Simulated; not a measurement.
Records of electronic-structure calculations.

A hypothetical structure for GeCBr. The structure is orthorhombic, space group Pmmn (No. 59). The conventional cell has a = 3.388 Å, b = 3.864 Å, c = 9.004 Å, α = 90.00°, β = 90.00°, γ = 90.00°. Nearest to Br lie 2 Ge at 2.59 Å. Nearest to Ge lie 4 C at 2.04 to 2.13 Å and 2 Br at 2.59 Å. C has 4 Ge at 2.04 to 2.13 Å nearest. Farther neighbours and most contacts between anions are not listed. The calculation used DFT, r2SCAN, plane-wave PAW, files of the set soft_1, scalar-relativistic, no spin, cell and ions relaxed at zero pressure; PAW set soft_1, with cutoff 500 eV, 8×6×4 k-mesh, Fermi-Dirac occupations, smearing width 0.05 eV, PAW set soft 1. The space group, relaxed is Pmmn and the conventional cell is a = 3.388, b = 3.864, c = 9.004 Å; α = 90.0°, β = 90.0°, γ = 90.0°. The volume per atom is 19.64 Å³ (guess 20.87). It took 1 run, 57 s in all on 4 threads of Arm Neoverse V2, shared host (the runs of this entry). GeCBr relaxes to Pmmn with a = 3.388, b = 3.864 and c = 9.004 Å. The guessed volume was 6 % too large.

[Hosts, paths, dates, database ids (printed as entryN), source tags and the programs' standing remarks are cut or masked in the printed files.]
